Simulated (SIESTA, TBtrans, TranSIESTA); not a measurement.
# Green-function transport: Pb chain with one bond drawn out by 0.3 Å, first of a series, part 2 of 2

How does the conductance change along a series of junctions, the first being Pb chain with one bond drawn out by 0.3 Å? The current runs along the third cell vector; the first and last atoms are layers of the leads.

SIESTA 5.4.2, TranSIESTA 5.4.2 and TBtrans 5.4.2; PBE, numerical atomic orbitals (DZP), PseudoDojo norm-conserving files converted to PSML; Green functions with half-infinite leads (the session's first sound run).

So far, transmission at the Fermi level: step 4 (T(E) at 0 V, case stretch 0.3 Å) 2.86; step 6 (bias 0.5 V) 2.80; step 8 (another cell, case stretch 0.7 Å) 2.26; step 10 (another cell, case stretch 0.7 Å, bias 0.5 V) 2.17; step 11 (another cell, case stretch 1.2 Å) 1.24.

## Step 13: Transmission and current under bias, case stretch 1.2 Å, bias 0.5 V

This step: PBE, numerical atomic orbitals (DZP), PseudoDojo norm-conserving files converted to PSML; open system by non-equilibrium Green functions (TBtrans 5.4.2).

File TBT.fdf:

```
TS.Voltage 0.5 eV
%block TBT.k
  1 0 0 0.0
  0 1 0 0.0
  0 0 1 0.0
%endblock TBT.k
%block TBT.Contour.line
  from -2.0125 eV to 2.0125 eV
  delta 0.025 eV
  method mid-rule
%endblock TBT.Contour.line
TBT.T.Bulk true
TBT.DOS.Gf true
TBT.T.Eig 3
TBT.Elecs.Eta 0.0001 eV
TBT.DOS.A true
TBT.Current.Orb true
%include DEV.fdf
```

Launch:

```
> OMP_NUM_THREADS=1 mpirun -n 4 tbtrans TBT.fdf > s2.tbt0.5.out
```

Wall time 1.4 s (4 MPI ranks of Arm Neoverse V2, shared host); peak memory 0.2 GiB.

The current is 44.3 μA for both spins, so I/V is 1.14 G0. TBtrans prints one spin, half of that. By hand: Landauer's sum over the window from -0.25 to 0.25 eV: T at five even points is 1.05, 1.16, 1.18, 1.15, 1.11, Simpson's rule gives a mean of 1.15, and I ≈ 77.48 µS × 1.15 × 0.5 V = 44.4 μA, with sharp Fermi edges.

## Step 14: T(E) at 0 V, case stretch 1.8 Å

Changed here: stretch 1.8 Å. The self-consistent run for this step, of the same form as before, is left out; it ended after 30 cycles with 0.016 electron out of balance.

Edit TBT.fdf of step 13 so:

```diff
@@ -1,2 +1,2 @@
-TS.Voltage 0.5 eV
+TS.Voltage 0 eV
 %block TBT.k
```

Launch:

```
> OMP_NUM_THREADS=1 mpirun -n 4 tbtrans TBT.fdf > s3.tbt0.out
```

It took 1.4 s on 4 MPI ranks; peak memory 0.21 GiB.

The conductance is 0.425 G0, 0.15 times that of the case stretch 0.3 Å. The largest eigenchannels at the Fermi level pass 0.26, 0.084 and 0.084.

## Step 15: The open system under bias, case stretch 1.8 Å, bias 0.5 V

This step: PBE, numerical atomic orbitals (DZP), PseudoDojo norm-conserving files converted to PSML; open system by non-equilibrium Green functions (TranSIESTA 5.4.2).

File DEV.fdf:

```
SystemLabel DEV
NumberOfAtoms 10
NumberOfSpecies 1
%block ChemicalSpeciesLabel
  1 82 Pb
%endblock ChemicalSpeciesLabel
LatticeConstant 1.0 Ang
%block LatticeVectors
  9.000000 0.000000 0.000000
  0.000000 9.000000 0.000000
  0.000000 0.000000 30.800000
%endblock LatticeVectors
AtomicCoordinatesFormat Ang
%block AtomicCoordinatesAndAtomicSpecies
  4.500000 4.500000 1.450000 1
  4.500000 4.500000 4.350000 1
  4.500000 4.500000 7.250000 1
  4.500000 4.500000 10.150000 1
  4.500000 4.500000 13.050000 1
  4.500000 4.500000 17.750000 1
  4.500000 4.500000 20.650000 1
  4.500000 4.500000 23.550000 1
  4.500000 4.500000 26.450000 1
  4.500000 4.500000 29.350000 1
%endblock AtomicCoordinatesAndAtomicSpecies
XC.Functional GGA
XC.Authors PBE
PAO.BasisSize DZP
PAO.EnergyShift 0.01 Ry
PAO.SplitNorm 0.15
Mesh.Cutoff 250 Ry
ElectronicTemperature 300 K
Spin non-polarized
MaxSCFIterations 120
SCF.MustConverge true
SCF.DM.Tolerance 0.002
SCF.H.Tolerance 0.03 eV
TS.SCF.DM.Tolerance 0.0001
TS.SCF.H.Tolerance 3.675e-04 Ry
SCF.Mixer.Method Pulay
SCF.Mixer.Weight 0.1
SCF.Mixer.History 4
WriteMullikenPop 1
%block kgrid.MonkhorstPack
  1 0 0 0.0
  0 1 0 0.0
  0 0 5 0.0
%endblock kgrid.MonkhorstPack
%block TS.Elecs
  Left
  Right
%endblock TS.Elecs
%block TS.Elec.Left
  HS ELEC.TSHS
  DM-init bulk
  chemical-potential Left
  semi-inf-direction -A3
  electrode-position 1
  bulk true
  Eta 0.0001 eV
  Out-of-core true
  tbt.Out-of-core false
%endblock TS.Elec.Left
%block TS.Elec.Right
  HS ELEC.TSHS
  DM-init bulk
  chemical-potential Right
  semi-inf-direction +A3
  electrode-position end -1
  bulk true
  Eta 0.0001 eV
  Out-of-core true
  tbt.Out-of-core false
%endblock TS.Elec.Right
%block TS.ChemPots
  Left
  Right
%endblock TS.ChemPots
%block TS.ChemPot.Left
  mu V/2
  contour.eq
    begin
      C-Left
      T-Left
    end
%endblock TS.ChemPot.Left
%block TS.Contour.C-Left
  part circle
  from -40.0 eV + V/2 to -10 kT + V/2
  points 25
  method g-legendre
%endblock TS.Contour.C-Left
%block TS.Contour.T-Left
  part tail
  from prev to inf
  points 10
  method g-fermi
%endblock TS.Contour.T-Left
%block TS.ChemPot.Right
  mu -V/2
  contour.eq
    begin
      C-Right
      T-Right
    end
%endblock TS.ChemPot.Right
%block TS.Contour.C-Right
  part circle
  from -40.0 eV - V/2 to -10 kT - V/2
  points 25
  method g-legendre
%endblock TS.Contour.C-Right
%block TS.Contour.T-Right
  part tail
  from prev to inf
  points 10
  method g-fermi
%endblock TS.Contour.T-Right
TS.Elecs.Neglect.Principal true
TS.Contours.Eq.Pole 2.5 eV
%block TS.Contours.nEq
  neq
%endblock TS.Contours.nEq
%block TS.Contour.nEq.neq
  part line
  from -|V|/2 - 5 kT to |V|/2 + 5 kT
  delta 0.02 eV
  method mid-rule
%endblock TS.Contour.nEq.neq
SaveElectrostaticPotential true
DM.UseSaveDM true
SolutionMethod transiesta
TS.Voltage 0.5 eV
TS.SCF.dQ.Converge false
TS.Contours.nEq.Eta 0.005 eV
```

Launch:

```
> OMP_NUM_THREADS=1 mpirun -n 4 siesta DEV.fdf > s3.scf0.5.out
```

Run time: 12 s. Hardware: 4 MPI ranks; peak memory 1 GiB.

The open region is not held to a fixed charge; it ends 0.017 electron under neutrality, which is small.

## Step 16: Transmission and current under bias, case stretch 1.8 Å, bias 0.5 V

This step: PBE, numerical atomic orbitals (DZP), PseudoDojo norm-conserving files converted to PSML; open system by non-equilibrium Green functions (TBtrans 5.4.2).

Edit TBT.fdf of step 14 so:

```diff
@@ -1,2 +1,2 @@
-TS.Voltage 0 eV
+TS.Voltage 0.5 eV
 %block TBT.k
```

Launch:

```
> OMP_NUM_THREADS=1 mpirun -n 4 tbtrans TBT.fdf > s3.tbt0.5.out
```

Elapsed: 1.4 s, on 4 MPI ranks; peak memory 0.21 GiB.

The current is 14.8 μA for both spins, so I/V is 0.381 G0. TBtrans prints one spin, half of that. By hand: Landauer's sum over the window from -0.25 to 0.25 eV: T at five even points is 0.313, 0.362, 0.394, 0.407, 0.407, Simpson's rule gives a mean of 0.382, and I ≈ 77.48 µS × 0.382 × 0.5 V = 14.8 μA, with sharp Fermi edges.

## Step 17: Transmission at zero bias, case stretch 2.5 Å

Changed here: stretch 2.5 Å. The self-consistent run for this step, of the same form as before, is left out; it ended after 29 cycles with 0.020 electron out of balance.

Edit TBT.fdf of step 16 so:

```diff
@@ -1,2 +1,2 @@
-TS.Voltage 0.5 eV
+TS.Voltage 0 eV
 %block TBT.k
```

Launch:

```
> OMP_NUM_THREADS=1 mpirun -n 4 tbtrans TBT.fdf > s4.tbt0.out
```

The job ended after 1.3 s (4 MPI ranks; peak memory 0.21 GiB).

The conductance is 0.0871 G0, 0.030 times that of the case stretch 0.3 Å. The largest eigenchannels at the Fermi level pass 0.065, 0.011 and 0.011. The thermopower is negative, since T(E) rises through the Fermi level. By hand: Mott's formula S = −(π²k²T/3e) d ln T/dE has the factor 7.33 µV/K × eV at 300 K; T(−0.05 eV) = 0.08548 and T(+0.05 eV) = 0.08861 give a slope of 0.360 per eV and S ≈ -2.64 µV/K, against -2.75 from the full integral.

## Step 18: Self-consistent junction under bias, case stretch 2.5 Å, bias 0.5 V

This step: PBE, numerical atomic orbitals (DZP), PseudoDojo norm-conserving files converted to PSML; open system by non-equilibrium Green functions (TranSIESTA 5.4.2).

Edit DEV.fdf of step 15 so:

```diff
@@ -10,3 +10,3 @@
   0.000000 9.000000 0.000000
-  0.000000 0.000000 30.800000
+  0.000000 0.000000 31.500000
 %endblock LatticeVectors
@@ -19,7 +19,7 @@
   4.500000 4.500000 13.050000 1
-  4.500000 4.500000 17.750000 1
-  4.500000 4.500000 20.650000 1
-  4.500000 4.500000 23.550000 1
-  4.500000 4.500000 26.450000 1
-  4.500000 4.500000 29.350000 1
+  4.500000 4.500000 18.450000 1
+  4.500000 4.500000 21.350000 1
+  4.500000 4.500000 24.250000 1
+  4.500000 4.500000 27.150000 1
+  4.500000 4.500000 30.050000 1
 %endblock AtomicCoordinatesAndAtomicSpecies
```

Launch:

```
> OMP_NUM_THREADS=1 mpirun -n 4 siesta DEV.fdf > s4.scf0.5.out
```

Run time: 12 s. Hardware: 4 MPI ranks; peak memory 1 GiB.

The open region is not held to a fixed charge; it ends 0.020 electron under neutrality, which is small.

## Step 19: Transmission and current under bias, case stretch 2.5 Å, bias 0.5 V

This step: PBE, numerical atomic orbitals (DZP), PseudoDojo norm-conserving files converted to PSML; open system by non-equilibrium Green functions (TBtrans 5.4.2).

Edit TBT.fdf of step 17 so:

```diff
@@ -1,2 +1,2 @@
-TS.Voltage 0 eV
+TS.Voltage 0.5 eV
 %block TBT.k
```

Launch:

```
> OMP_NUM_THREADS=1 mpirun -n 4 tbtrans TBT.fdf > s4.tbt0.5.out
```

It took 1.3 s on 4 MPI ranks; peak memory 0.21 GiB.

The current is 3.10 μA for both spins, so I/V is 0.0801 G0. TBtrans prints one spin, half of that. By hand: Landauer's sum over the window from -0.25 to 0.25 eV: T at five even points is 0.0643, 0.0736, 0.0817, 0.0873, 0.0909, Simpson's rule gives a mean of 0.0802, and I ≈ 77.48 µS × 0.0802 × 0.5 V = 3.11 μA, with sharp Fermi edges.

## Step 20: Transmission at zero bias, box 9 × 9 × 32.2 Å, case stretch 3.2 Å

Changed here: stretch 3.2 Å. The self-consistent run for this step, of the same form as before, is left out; it ended after 29 cycles with 0.022 electron out of balance.

Edit TBT.fdf of step 19 so:

```diff
@@ -1,2 +1,2 @@
-TS.Voltage 0.5 eV
+TS.Voltage 0 eV
 %block TBT.k
```

Launch:

```
> OMP_NUM_THREADS=1 mpirun -n 4 tbtrans TBT.fdf > s5.tbt0.out
```

Elapsed: 1.3 s, on 4 MPI ranks; peak memory 0.22 GiB.

The conductance is 0.0127 G0, 0.0044 times that of the case stretch 0.3 Å. The largest eigenchannels at the Fermi level pass 0.011, 9.2e-4 and 9.2e-4. The thermopower is negative, since T(E) rises through the Fermi level.

## Step 21: Comparing the runs

The series side by side:

| case | conductance (G₀) | thermopower (μV/K) |
| --- | --- | --- |
| stretch 0.3 Å | 2.861 | 0.1324 |
| stretch 0.7 Å | 2.258 | 0.5372 |
| stretch 1.2 Å | 1.238 | 0.5262 |
| stretch 1.8 Å | 0.4250 | -0.7463 |
| stretch 2.5 Å | 0.08706 | -2.745 |
| stretch 3.2 Å | 0.01270 | -4.620 |

The runs together. Transmission against energy, zero at the Fermi level:

| energy (eV) | stretch 0.3 Å | stretch 0.7 Å | stretch 1.2 Å | stretch 1.8 Å | stretch 2.5 Å | stretch 3.2 Å |
| --- | --- | --- | --- | --- | --- | --- |
| -2.000 | 0.937 | 0.631 | 0.244 | 0.0601 | 0.00945 | 0.00108 |
| -1.800 | 0.952 | 0.698 | 0.310 | 0.0836 | 0.0138 | 0.00165 |
| -1.600 | 0.960 | 0.742 | 0.364 | 0.106 | 0.0185 | 0.00229 |
| -1.400 | 0.965 | 0.773 | 0.409 | 0.129 | 0.0235 | 0.00302 |
| -1.200 | 0.969 | 0.796 | 0.448 | 0.150 | 0.0288 | 0.00384 |
| -1.000 | 0.971 | 0.813 | 0.480 | 0.171 | 0.0343 | 0.00475 |
| -0.800 | 0.973 | 0.826 | 0.508 | 0.190 | 0.0401 | 0.00577 |
| -0.600 | 2.14 | 1.09 | 0.573 | 0.215 | 0.0466 | 0.00692 |
| -0.400 | 2.76 | 1.84 | 0.847 | 0.282 | 0.0582 | 0.00853 |
| -0.200 | 2.85 | 2.21 | 1.16 | 0.384 | 0.0760 | 0.0108 |
| -0.075 | 2.86 | 2.27 | 1.24 | 0.420 | 0.0843 | 0.0121 |
| -0.050 | 2.86 | 2.27 | 1.24 | 0.423 | 0.0855 | 0.0123 |
| -0.025 | 2.86 | 2.26 | 1.24 | 0.425 | 0.0865 | 0.0125 |
| 0.000 | 2.86 | 2.26 | 1.24 | 0.427 | 0.0873 | 0.0127 |
| 0.200 | 2.84 | 2.18 | 1.17 | 0.416 | 0.0910 | 0.0141 |
| 0.400 | 2.81 | 2.07 | 1.08 | 0.400 | 0.0937 | 0.0155 |
| 0.600 | 2.77 | 1.97 | 1.02 | 0.392 | 0.0976 | 0.0171 |
| 0.800 | 2.74 | 1.89 | 0.979 | 0.391 | 0.102 | 0.0189 |
| 1.000 | 2.72 | 1.84 | 0.958 | 0.394 | 0.108 | 0.0208 |
| 1.200 | 2.70 | 1.81 | 0.951 | 0.401 | 0.115 | 0.0230 |
| 1.400 | 2.69 | 1.80 | 0.954 | 0.411 | 0.122 | 0.0253 |
| 1.600 | 2.68 | 1.80 | 0.963 | 0.422 | 0.129 | 0.0279 |
| 1.800 | 2.67 | 1.80 | 0.977 | 0.435 | 0.137 | 0.0307 |
| 2.000 | 2.66 | 1.80 | 0.990 | 0.448 | 0.145 | 0.0338 |

## Step 22: Self-consistent junction under bias, box 9 × 9 × 32.2 Å, case stretch 3.2 Å, bias 0.5 V

This step: PBE, numerical atomic orbitals (DZP), PseudoDojo norm-conserving files converted to PSML; open system by non-equilibrium Green functions (TranSIESTA 5.4.2).

Edit DEV.fdf of step 18 so:

```diff
@@ -10,3 +10,3 @@
   0.000000 9.000000 0.000000
-  0.000000 0.000000 31.500000
+  0.000000 0.000000 32.200000
 %endblock LatticeVectors
@@ -19,7 +19,7 @@
   4.500000 4.500000 13.050000 1
-  4.500000 4.500000 18.450000 1
-  4.500000 4.500000 21.350000 1
-  4.500000 4.500000 24.250000 1
-  4.500000 4.500000 27.150000 1
-  4.500000 4.500000 30.050000 1
+  4.500000 4.500000 19.150000 1
+  4.500000 4.500000 22.050000 1
+  4.500000 4.500000 24.950000 1
+  4.500000 4.500000 27.850000 1
+  4.500000 4.500000 30.750000 1
 %endblock AtomicCoordinatesAndAtomicSpecies
```

Launch:

```
> OMP_NUM_THREADS=1 mpirun -n 4 siesta DEV.fdf > s5.scf0.5.out
```

The job ended after 12 s (4 MPI ranks; peak memory 1 GiB).

The open region is not held to a fixed charge; it ends 0.022 electron under neutrality, which is small.

## Step 23: Transmission and current under bias, box 9 × 9 × 32.2 Å, case stretch 3.2 Å, bias 0.5 V

This step: PBE, numerical atomic orbitals (DZP), PseudoDojo norm-conserving files converted to PSML; open system by non-equilibrium Green functions (TBtrans 5.4.2).

Edit TBT.fdf of step 20 so:

```diff
@@ -1,2 +1,2 @@
-TS.Voltage 0 eV
+TS.Voltage 0.5 eV
 %block TBT.k
```

Launch:

```
> OMP_NUM_THREADS=1 mpirun -n 4 tbtrans TBT.fdf > s5.tbt0.5.out
```

Run time: 1.3 s. Hardware: 4 MPI ranks; peak memory 0.22 GiB.

The current is 0.469 μA for both spins, so I/V is 0.0121 G0. TBtrans prints one spin, half of that. By hand: Landauer's sum over the window from -0.25 to 0.25 eV: T at five even points is 0.00958, 0.0109, 0.0122, 0.0133, 0.0143, Simpson's rule gives a mean of 0.0121, and I ≈ 77.48 µS × 0.0121 × 0.5 V = 0.469 μA, with sharp Fermi edges.

## Step 24: The series

This step: conductance over a series of junctions (SIESTA post-processed).

The members are gathered to read the trend.

Conductance against stretch:

| stretch (Å) | conductance (G0 = 2e²/h, a cell) |
| --- | --- |
| 0.30 | 2.86 |
| 0.70 | 2.26 |
| 1.20 | 1.24 |
| 1.80 | 0.425 |
| 2.50 | 0.0871 |
| 3.20 | 0.0127 |

The thermopower by stretch:

| stretch (Å) | thermopower (μV/K) |
| --- | --- |
| 0.30 | 0.132 |
| 0.70 | 0.537 |
| 1.20 | 0.526 |
| 1.80 | -0.746 |
| 2.50 | -2.75 |
| 3.20 | -4.62 |

## Step 25: What came out

```json
{
  "conductance, stretch 0.3 Å": "2.86 G₀",
  "conductance, stretch 3.2 Å": "0.0127 G₀"
}
```

In words: The conductance goes from 2.86 to 0.0127 G0 as the stretch goes from 0.3 to 3.2 Å, falling at every step. In the case stretch 0.3 Å the junction passes 95 % of what the lead's channels allow, close to ballistic. The geometry stands as built, unrelaxed; at zero bias the first case bears forces up to 0.59 eV/Å on atoms away from the electrode layers. The gap nears the reach of the confined orbitals, which cut the vacuum tails short, so tunnelling comes out too weak there. The leads are evenly spaced chains of single atoms, an idealisation: real ones can dimerise or buckle, and some carry moments. Spin-orbit coupling is left out. Of the session's 36 records, 14 are not shown: repeated electrode runs and relaxations, cycles of the same form as earlier ones, some side tests of settings, or summaries that rest on unsound runs.

[Logs are printed without paths, hosts, clocks, repeated set-up lines and the standing remarks that a program may print on its own settings, such as how far it seeks lower states.]

[Hosts, paths, dates, database ids (printed as entryN), source tags and the programs' standing remarks are cut or masked in the printed files.]
